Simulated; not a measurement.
# As4C3 (built on the sites of a database entry of C3N4): heat capacity C_V against temperature, fitted and tested on a withheld row

System: As4C3 (built on the sites of a database entry of C3N4), 3 C and 4 As in the cell, space group P-43m. Cell as run: a = 4.539, b = 4.539, c = 4.539 Å, angles 90.0, 90.0, 90.0°, 7 atoms. From the study “As4C3 (built on the sites of a database entry of C3N4): from the cell to its phonons”.

Method: DFT PBEsol, scalar-relativistic, plane waves, PAW. Settings shared by all rows: cutoff 420 eV, 8×8×8 k-mesh, 2×2×2 q-mesh, Methfessel-Paxton occupations, smearing width 0.2 eV. The program's warnings: phonon interpolation lacks quadrupole term. The starting cell was built on a prototype and not taken from a measurement, so the phase need not exist. These are harmonic frequencies at zero temperature: anharmonic shifts, linewidths and thermal expansion are left out.

Harmonic thermodynamic functions per atom, from the density of states. Interpolated from a 2×2×2 q mesh.

Computed values, one withheld:

```
temperature (K)  heat capacity C_V (J/mol-atom/K)
              0                              0.00
             50                              2.89
            100                              8.59
            200                             15.40
            300                             19.26
            400                             21.33
            500                                 ?
            600                             23.17
            700                             23.61
            800                             23.91
            900                             24.12
           1000                             24.27
```

**Question.** Fit the rows given and predict the heat capacity C_V at temperature = 500 K.

**Law.** At high temperature the harmonic heat capacity approaches 3R as C_V = 3R (1 − Θ²/20T² + b/T⁴), a parabola in 1/T², with Θ the second-moment Debye temperature. Only rows above 0.85 × 3R are used. In symbols, C_V = c0 + c1 w + c2 w², w = 10⁴/T², with heat capacity C_V in J/mol-atom/K.

**Fit.** Least squares on 6 rows gives c0 = 24.9377, c1 = -68.4529 and c2 = 171.7.

```csv
temperature (K),w,computed,fit,computed − fit
400,0.0625,21.33,21.330,0.000
600,0.027778,23.17,23.169,0.001
700,0.020408,23.61,23.612,-0.002
800,0.015625,23.91,23.910,0.000
900,0.012346,24.12,24.119,0.001
1000,0.01,24.27,24.270,0.000
```

The intercept, 24.94, stands against 3R = 24.94 J/(mol K). From the linear term, Θ = √(−20 × 10⁴ c1 / c0) = 741 K.

**Prediction.** At temperature = 500 K, w = 0.04, so the law predicts 22.474 J/mol-atom/K. The computed value is 22.48 J/mol-atom/K, within one unit of its last digit of the prediction. The row lies between fitted rows, so this is an interpolation. The miss is of the size of the rounding of the printed values.

The run (DFPT phonons, PBEsol, As4C3, 7 atoms, k-mesh 8×8×8, cutoff 420 eV, q-mesh 2×2×2) took 2.7 min on 8 threads of AMD EPYC 7B13 (Zen 3), shared host.

[Logs are printed without paths, hosts, clocks, repeated set-up lines and the standing remarks that a program may print on its own settings, such as how far it seeks lower states.]

[Hosts, paths, dates, database ids (printed as entryN), source tags and the programs' standing remarks are cut or masked in the printed files.]
